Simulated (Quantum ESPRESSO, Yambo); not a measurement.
An input for Yambo 5.3.0 (CdCl2 (1T monolayer)):

```
HF_and_locXC
gw0
dyson
mpa
em1d
rim_cut
rim_w
RandQpts= 3000000
RandGvec= 100 RL
CUTGeo= "slab z"
RandGvecW= 9 RL
EXXRLvcs= 94 Ry
VXCRLvcs= 376 Ry
Chimod= "HARTREE"
% BndsRnXm
 1 | 139 |
%
NGsBlkXm= 9.5 Ry
% LongDrXm
 1 | 1 | 0 |
%
% GbndRnge
 1 | 139 |
%
DysSolver= "n"
ExtendOut
EnSampXm= "2l"
EnGridXm= "ho"
% EnRngeXm
 0 | 60 | eV
%
% ImRngeXm
 1 | 27.21138 | eV
%
% DmRngeXm
 0.001 | 2.721138 | eV
%
ETStpsXm= 16
IntSolXm= "PT"
% QPkrange
 1 | 1 | 16 | 19 |
%
```

```sh
OMP_NUM_THREADS=1 mpirun -n 4 yambo -F gw9.in -J gw9 -C gw9 > gw9.log
```

The stored states that it reads are on a 6×6×1 mesh. The cell holds 3 atoms: 1 Cd and 2 Cl. Cell: a = 3.905 Å, b = 3.905 Å, c = 15.000 Å, α = 90.0°, β = 90.0°, γ = 120.0°. Vacuum lies along c.

**Question.** Estimate wall time and host memory on 4 MPI ranks of Arm Neoverse V1, shared host.

It took 28 min; on shared hardware allow 14 min to 57 min. Peak host memory was 4.6 GiB.

The screening grows as filled bands × empty bands × pairs of k points, times the square of the screening basis for the matrix.

[Paths, hosts, dates, memory and timing lines, banners, echoed tables and standing remarks are left out of the program output.]

[Logs are printed without paths, hosts, clocks, repeated set-up lines and the standing remarks that a program may print on its own settings, such as how far it seeks lower states.]

[Runs of the session that timed out or met a known fault of the program may be left out.]

[Hosts, paths, dates, database ids (printed as entryN), source tags and the programs' standing remarks are cut or masked in the printed files.]

[This study's Quantum ESPRESSO runs used version 7.5.]
